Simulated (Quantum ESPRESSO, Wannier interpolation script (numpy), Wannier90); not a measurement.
# 1T NbTe2 monolayer: intrinsic spin Hall effect, part 2 of 2

How well does 1T NbTe2 monolayer turn a charge current into a spin current?

Quantum ESPRESSO and Wannier90; PBE, plane waves, spinors with spin–orbit coupling; Wannier interpolation.

So far. Step 3 (Relaxation): Over 9 geometries the lattice constant goes from 3.668 to 3.655 Å and the thickness between the outer atoms from 3.71 to 3.73 Å; the total force ends at 0.0056 eV/Å. Step 4 (Self-consistent run): The run, held to time reversal, converged; its Fermi energy lies at 2.45 eV on this program's zero.

## (8) Wannier90

Level of this step: PBE plane-wave DFT on spinors with spin-orbit coupling, PseudoDojo norm-conserving fully relativistic potentials; Wannier functions (Wannier90).

The subspace is chosen for smoothness across the zone with the frozen states kept; with no localisation steps the functions are the projections of the trial orbitals on that subspace.

The input, w.win:

```
num_wann = 28
num_bands = 94
exclude_bands = 1-28
dis_win_max = 20.59
dis_froz_max = 5.45
dis_num_iter = 100
dis_conv_tol = 1e-7
dis_mix_ratio = 0.8
num_iter = 0
conv_tol = 1e-6
conv_window = 4
num_print_cycles = 50
guiding_centres = true
spinors = true
spn_formatted = true
write_u_matrices = true
begin projections
f=0.000000,0.000000,0.500000:s;d
f=0.333333,0.666667,0.613182:s;p
f=0.666667,0.333333,0.386818:s;p
end projections
begin unit_cell_cart
ang
 3.65457416 0.00000000 0.00000000
 -1.82728708 3.16495406 0.00000000
 0.00000000 0.00000000 16.49000000
end unit_cell_cart
begin atoms_frac
Nb 0.00000000 0.00000000 0.50000000
Te 0.33333333 0.66666667 0.61318215
Te 0.66666667 0.33333333 0.38681785
end atoms_frac
mp_grid = 4 4 1
begin kpoints
 0.0000000000 0.0000000000 0.0000000000
 0.0000000000 0.2500000000 0.0000000000
 0.0000000000 0.5000000000 0.0000000000
 ... (the rest of the uniform mesh)
end kpoints
```

On the command line:

```bash
OMP_NUM_THREADS=1 mpirun -n 4 wannier90.x w > wannier90.out
```

Log:

```text
[excerpt: banners, tables of k-points and intermediate centres left out]
                                    SYSTEM
                                    ------
                              Lattice Vectors (Ang)
                    a_1     3.654574   0.000000   0.000000
                    a_2    -1.827287   3.164954   0.000000
                    a_3     0.000000   0.000000  16.490000
                   Unit Cell Volume:     190.73256  (Ang^3)
                        Reciprocal-Space Vectors (Ang^-1)
                    b_1     1.719266   0.992619  -0.000000
                    b_2     0.000000   1.985237   0.000000
                    b_3     0.000000  -0.000000   0.381030
 *----------------------------------------------------------------------------*
 |   Site       Fractional Coordinate          Cartesian Coordinate (Ang)     |
 +----------------------------------------------------------------------------+
 | nb   1   0.00000   0.00000   0.50000   |    0.00000   0.00000   8.24500    |
 | te   1   0.33333   0.66667   0.61318   |   -0.00000   2.10997  10.11137    |
 | te   2   0.66667   0.33333   0.38682   |    1.82729   1.05498   6.37863    |
 *----------------------------------------------------------------------------*
                                ------------
                                K-POINT GRID
                                ------------
             Grid size =  4 x  4 x  1      Total points =   16
 *---------------------------------- MAIN ------------------------------------*
 |  Number of Wannier Functions               :                28             |
 |  Number of Objective Wannier Functions     :                28             |
[... cut ...]
 | Iter  Delta Spread     RMS Gradient      Spread (Ang^2)  |<-- CONV
 +--------------------------------------------------------------------+<-- CONV
 Initial State
      0     0.564E+02     0.0000000000       56.4324160685  <-- CONV
 Final State
  WF centre and spread    1  (  0.000011,  0.000030,  8.244998 )     2.87175454
  WF centre and spread    2  ( -0.000006, -0.000001,  8.244999 )     2.87175453
  WF centre and spread    3  ( -0.000000, -0.000000,  8.245000 )     1.77718364
  WF centre and spread    4  (  0.000000,  0.000000,  8.245000 )     1.77718364
  WF centre and spread    5  (  0.000000,  0.000000,  8.245000 )     1.71995052
  WF centre and spread    6  ( -0.000000, -0.000000,  8.245000 )     1.71995052
  WF centre and spread    7  (  0.000000,  0.000001,  8.245000 )     1.71994767
  WF centre and spread    8  ( -0.000000, -0.000000,  8.245000 )     1.71994767
  WF centre and spread    9  (  0.000000,  0.000000,  8.245000 )     1.67622208
  WF centre and spread   10  ( -0.000000, -0.000000,  8.245000 )     1.67622208
  WF centre and spread   11  (  0.000000,  0.000000,  8.245000 )     1.67622142
  WF centre and spread   12  ( -0.000000, -0.000000,  8.245000 )     1.67622142
  WF centre and spread   13  ( -0.000017,  2.109979, 10.092741 )     1.46953601
  WF centre and spread   14  ( -0.000017,  2.109979, 10.092741 )     1.46953591
  WF centre and spread   15  (  0.000001,  2.109972, 10.179180 )     2.53192217
  WF centre and spread   16  ( -0.000001,  2.109970, 10.179181 )     2.53192125
  WF centre and spread   17  (  0.000018,  2.097140, 10.121113 )     2.19298468
  WF centre and spread   18  (  0.000017,  2.097140, 10.121115 )     2.19298132
  WF centre and spread   19  ( -0.000000,  2.123531, 10.121114 )     2.19302322
  WF centre and spread   20  ( -0.000000,  2.123530, 10.121112 )     2.19302625
  WF centre and spread   21  (  1.827304,  1.054975,  6.397259 )     1.46953561
  WF centre and spread   22  (  1.827304,  1.054975,  6.397259 )     1.46953571
  WF centre and spread   23  (  1.827289,  1.054987,  6.310819 )     2.53192022
  WF centre and spread   24  (  1.827287,  1.054984,  6.310819 )     2.53192114
  WF centre and spread   25  (  1.827270,  1.067815,  6.368883 )     2.19297765
  WF centre and spread   26  (  1.827269,  1.067814,  6.368885 )     2.19298100
  WF centre and spread   27  (  1.827288,  1.041425,  6.368890 )     2.19302860
  WF centre and spread   28  (  1.827287,  1.041424,  6.368888 )     2.19302557
  Sum of centres and spreads ( 14.618304, 25.319671,230.859995 )    56.43241605
         Spreads (Ang^2)       Omega I      =    42.707910944
        ================       Omega D      =     0.134166697
                               Omega OD     =    13.590338427
    Final Spread (Ang^2)       Omega Total  =    56.432416069
 Writing checkpoint file w.chk... done
 *---------------------------------------------------------------------------*
 |                               PLOTTING                                    |
 *---------------------------------------------------------------------------*
 All done: wannier90 exiting
```

Hardware: 4 MPI ranks of Arm Neoverse V2, shared host.

Numbers from this step:

```yaml
gauge_invariant_spread: 42.71 Å²
diagonal_spread: 0.1342 Å²
off_diagonal_spread: 13.59 Å²
total_spread: 56.43 Å²
```

## (9) Check of the interpolation

Before any sum the model is held against the path.

The input, w.win:

```
(the same file with)
geninterp = true
```

On the command line:

```bash
OMP_NUM_THREADS=1 postw90.x w > geninterp.out
```

Log:

```text
[excerpt: banners, tables of k-points and intermediate centres left out]
                                    SYSTEM
                                    ------
                              Lattice Vectors (Ang)
                    a_1     3.654574   0.000000   0.000000
                    a_2    -1.827287   3.164954   0.000000
                    a_3     0.000000   0.000000  16.490000
                   Unit Cell Volume:     190.73256  (Ang^3)
                        Reciprocal-Space Vectors (Ang^-1)
                    b_1     1.719266   0.992619  -0.000000
                    b_2     0.000000   1.985237   0.000000
                    b_3     0.000000  -0.000000   0.381030
 *----------------------------------------------------------------------------*
 |   Site       Fractional Coordinate          Cartesian Coordinate (Ang)     |
 +----------------------------------------------------------------------------+
 | nb   1   0.00000   0.00000   0.50000   |    0.00000   0.00000   8.24500    |
 | te   1   0.33333   0.66667   0.61318   |   -0.00000   2.10997  10.11137    |
 | te   2   0.66667   0.33333   0.38682   |    1.82729   1.05498   6.37863    |
 *----------------------------------------------------------------------------*
 *-------------------------------- POSTW90 -----------------------------------*
 |  Number of Wannier Functions               :                28             |
 |  Number of electrons per state             :                 1             |
 |  Scissor shift applied to conduction bands :             0.000             |
 |  Number of valence bands                   :       not defined             |
 |  Fermi energy (eV)                         :             0.000             |
 |  Output verbosity (1=low, 5=high)          :                 1             |
[... cut ...]
 *----------------------------------------------------------------------------*
 *----------------------------------------------------------------------------*
 *------------------------Generic Band Interpolation--------------------------*
 |  Compute Properties at given k-points      :                 T             |
 |  Calculate band gradients                  :                 F             |
 |  Write data into a single file             :                 T             |
 *----------------------------------------------------------------------------*
 *---------------------------------- K-MESH ----------------------------------*
 +----------------------------------------------------------------------------+
 |                    Distance to Nearest-Neighbour Shells                    |
 |                    ------------------------------------                    |
 |          Shell             Distance (Ang^-1)          Multiplicity         |
 |          -----             -----------------          ------------         |
 +----------------------------------------------------------------------------+
 | The b-vectors are chosen automatically                                     |
 | The following shells are used:                       1,  2                 |
 +----------------------------------------------------------------------------+
 |                        Shell   # Nearest-Neighbours                        |
 |                        -----   --------------------                        |
 |                          1               2                                 |
 |                          2               6                                 |
 +----------------------------------------------------------------------------+
 | Completeness relation is fully satisfied [Eq. (B1), PRB 56, 12847 (1997)]  |
 +----------------------------------------------------------------------------+
 |                  b_k Vectors (Ang^-1) and Weights (Ang^2)                  |
 |                  ----------------------------------------                  |
 |            No.         b_k(x)      b_k(y)      b_k(z)        w_b           |
 |            ---        --------------------------------     --------        |
 +----------------------------------------------------------------------------+
 |                           b_k Directions (Ang^-1)                          |
 |                           -----------------------                          |
 |            No.           x           y           z                         |
 |            ---        --------------------------------                     |
 +----------------------------------------------------------------------------+
 Reading restart information from file w.chk :
 written on   at 00:45:33 ... done
 *---------------------------------------------------------------------------*
 |                      Generic Band Interpolation routines                  |
 *---------------------------------------------------------------------------*
 |                                All done.                                  |
 *---------------------------------------------------------------------------*
 *===========================================================================*
 *===========================================================================*
 All done: postw90 exiting
```

Hardware: 1 MPI rank.

Wannier model against the run's bands. Electronic bands along the path, in eV, zero at the Fermi level; # counts the bands kept:

```csv
point,#11,#12,#13,#14,#15,#16,#17,#18
Γ,0.11,0.11,0.11,0.11,0.76,0.76,1.49,1.49
halfway,-0.67,-0.67,-0.53,-0.53,1.07,1.07,1.54,1.54
M,-1.03,-1.03,-0.55,-0.55,1.54,1.54,1.96,1.96
halfway,-2.00,-1.98,0.10,0.10,1.46,1.46,1.83,1.83
K,-2.52,-2.52,0.90,0.90,1.05,1.05,1.36,1.37
halfway,-1.16,-1.16,0.10,0.11,0.70,0.71,1.59,1.60
Γ,0.11,0.11,0.11,0.11,0.76,0.76,1.49,1.49
```

The same for DFT:

```csv
point,#11,#12,#13,#14,#15,#16,#17,#18
Γ,0.11,0.11,0.11,0.11,0.76,0.76,1.49,1.49
M,-1.03,-1.03,-0.55,-0.55,1.54,1.54,1.96,1.96
K,-2.55,-2.55,0.92,0.92,1.05,1.05,1.34,1.34
Γ,0.11,0.11,0.11,0.11,0.76,0.76,1.49,1.49
```

This step gave:

| Quantity | Value |
| --- | --- |
| miss along the path near the Fermi energy, r.m.s. | 0.0242 eV |
| miss along the path near the Fermi energy, largest | 0.0751 eV |

## (10) Interpolation on dense meshes

The spin Berry curvature peaks sharply where spin–orbit coupling splits states near the Fermi energy, so the sum is repeated on finer meshes, and a temperature smooths the occupation step.

A script takes Wannier90's subspace and gauge as they are, with no iterations of its own, and reads the exact spin matrices. Pairs of states closer than 0.02 eV are damped in the spin and orbital sums (the key broadening serves the optics alone). Meshes are rounded to multiples of the Wannier mesh, and the results are averaged over the point group, which imposes its zeros and equalities. The cell holds 16.5 Å along the normal, vacuum included. Logs give S/cm of that cell; tables and results give the sheet's conductance, and components with a current or field along the normal have no meaning.

The input, berry.in:

```
seed = w
model = wannier90
reduce_mesh = true
fermi_energy = 2.45036
temperature = 100
threads = 4
electrons = 17
meshes = 52 52 1  112 112 1  164 164 1
outer_window = -10.22 20.59
frozen_window = -10.22 5.45
broadening = 0.2
```

On the command line:

```bash
python berry.py berry.in
```

Log:

```text
Wannier interpolation of Berry-phase quantities

 bands 94, functions 28, k-points 16 (4 4 1), neighbours 8
 states in the outer window: 78 to 92; frozen: 22 to 24
 subspace: Omega_I = 42.7079 A^2 [...]; least singular value of the projections 2.63e-01; [...]; share on the trial orbitals 0.9370
 total spread 56.4324 A^2
   n      centre (A)                     spread (A^2)
   1    0.0000    0.0000    8.2450     2.8718
   2    0.0000    0.0000    8.2450     2.8718
   3    0.0000    0.0000    8.2450     1.7772
   4    0.0000    0.0000    8.2450     1.7772
   5    0.0000    0.0000    8.2450     1.7200
   6    0.0000    0.0000    8.2450     1.7200
[...]
sums are averaged over 24 operations of the point group (12 with time reversal)
 Fermi level of the model for 17 electrons at 100 K: 2.3699 eV (-80 meV from the typed one)
 model ready after 1 s

 anomalous Hall conductivity at the Fermi level (S/cm)
   mesh            T = 0: yz          zx          xy    |  T: yz          zx          xy       seconds   points summed
   52   52    1          0.0         0.0         0.0  |         0.0         0.0         0.0       0.9      2704
  112  112    1          0.0         0.0         0.0  |         0.0         0.0         0.0       0.5      1280
  164  164    1          0.0         0.0         0.0  |         0.0         0.0         0.0       0.9      2576
 mesh 52 52 1: spin Hall z:xy x:yz y:zx     -63.4      -7.5      -4.8; orbital      54.8     146.5     887.4; Nernst   0.000   0.000   0.000
 mesh 112 112 1: spin Hall z:xy x:yz y:zx     -64.2      -7.5      -4.8; orbital      54.9     146.4     887.2; Nernst   0.000   0.000   0.000
 mesh 164 164 1: spin Hall z:xy x:yz y:zx     -63.4      -7.5      -4.7; orbital      54.2     146.4     888.2; Nernst   0.000   0.000   0.000
 largest part removed by the averaging on the shifted mesh 52 52 1 (noise of model and mesh): ahc 0, shc 1, ohc 2

 at the Fermi level, T = 100 K: states below 17.001, density of states 2.856 /eV a cell
[...]
plasma energies xx yy zz (eV):    2.572    2.572    0.000
[...]
spin Hall conductivity ((hbar/e) S/cm); rows current, columns field
   x       -66.2        0.0        0.0
             0.0       66.2       -7.5
             0.0        4.7        0.0
   y         0.0       66.2        7.5
            66.2        0.0        0.0
            -4.7        0.0        0.0
   z         0.0      -63.4        0.0
            63.4        0.0        0.0
             0.0        0.0        0.0
 orbital (atom-centred) Hall conductivity ((hbar/e) S/cm); rows current, columns field
   x       149.7        0.0        0.0
             0.0     -149.7      146.4
             0.0     -888.2        0.0
   y         0.0     -149.7     -146.4
          -149.7        0.0        0.0
           888.2        0.0        0.0
   z         0.0       54.2        0.0
           -54.2        0.0        0.0
             0.0        0.0        0.0
[...]
done after 3 s
```

Elapsed: 3.4 s, on 4 threads; peak memory 0.14 GiB.

Counting electrons on the dense mesh moves the Fermi energy by -80 meV from the typed one; the mesh and smearing of the self-consistent run and the miss of the model all enter. All sums of the script use the moved value.

The model follows the run's bands within 1.5 eV of the Fermi energy to 24 meV r.m.s. and 75 meV at worst, inside the 50 and 400 meV that were set as limits.

On the meshes from coarse to fine the spin Hall component z:xy at 100 K reads -0.270, -0.273 and -0.270 (hbar/e) e²/h. The last step changes it by about 1 %, so at the Fermi energy the sum has settled for this model.

T = 100 K, mesh [164, 164, 1]. Spin Hall conductivity, z:xy against shift of the Fermi energy, zero at the neutral filling:

shift of the Fermi energy (eV), spin Hall conductivity, z:xy ((hbar/e) e²/h) and a bar from the least value:
```
    -1.50      -1.08 #######
    -1.40      -0.97 ########
    -1.35      -0.88 #########
    -1.25      -0.67 ###########
    -1.20      -0.60 ###########
    -1.10      -0.47 #############
    -1.00      -0.38 ##############
    -0.95      -0.34 ##############
    -0.85      -0.30 ##############
    -0.75      -0.37 ##############
    -0.70      -0.54 ############
    -0.60      -1.76 
    -0.55      -1.75 
    -0.45      -0.78 ##########
    -0.35      -0.69 ##########
    -0.30      -0.74 ##########
    -0.20      -0.61 ###########
    -0.10      -0.09 ################
    -0.05      -0.21 ###############
     0.00      -0.27 ###############
     0.05      -0.25 ###############
     0.10      -0.21 ###############
     0.20      -0.17 ################
     0.30      -0.21 ###############
     0.35      -0.24 ###############
     0.45      -0.32 ##############
     0.55      -0.47 #############
     0.60      -0.60 ###########
     0.70      -1.13 ######
     0.75      -1.49 ###
     0.85      -0.98 ########
     0.95      -0.35 ##############
     1.00      -0.09 ################
     1.10      -0.01 #################
     1.20      -1.32 ####
     1.25      -1.40 ####
     1.35      -1.07 #######
     1.40      -0.16 ################
     1.50       1.30 ##############################
```

## (11) Size in conductance quanta

The log gives -63.4 (ħ/e) × S/cm for a cell 16.49 Å high. A sheet's conductance is that value times the height: -63.4 S/cm × 16.49×10⁻⁸ cm = -1.045×10⁻⁵ S. One quantum is e²/h = 3.874×10⁻⁵ S, so the sheet carries -0.270 (ħ/e) × e²/h, whatever the vacuum.

## (12) Outcome

| Item | Value |
| --- | --- |
| spin Hall conductivity z:xy (spin:current,field) at 100 K | -0.27 (hbar/e) e²/h |
| Wannier functions | 28, miss along the path 24 meV r.m.s. near the Fermi energy |

The spin Hall conductivity z:xy is -0.27 (hbar/e) e²/h. Only the intrinsic part is computed; wherever there are carriers, scattering adds side-jump and skew parts of either sign.

[Logs and program files are shortened in this print: banners, set-up blocks, solver, clock and traceback lines can be left out without a mark of their own.]

[Logs are printed without paths, hosts, clocks, repeated set-up lines and the standing remarks that a program may print on its own settings, such as how far it seeks lower states.]

[Hosts, paths, dates, database ids (printed as entryN), source tags and the programs' standing remarks are cut or masked in the printed files.]

[Where a cell is said to come from a database of computed structures, the database is the Materials Project.]

[Lattice constants of own cells that a recipe calls measured were typed without a cited source.]

[This study's Quantum ESPRESSO runs used version 7.5.]
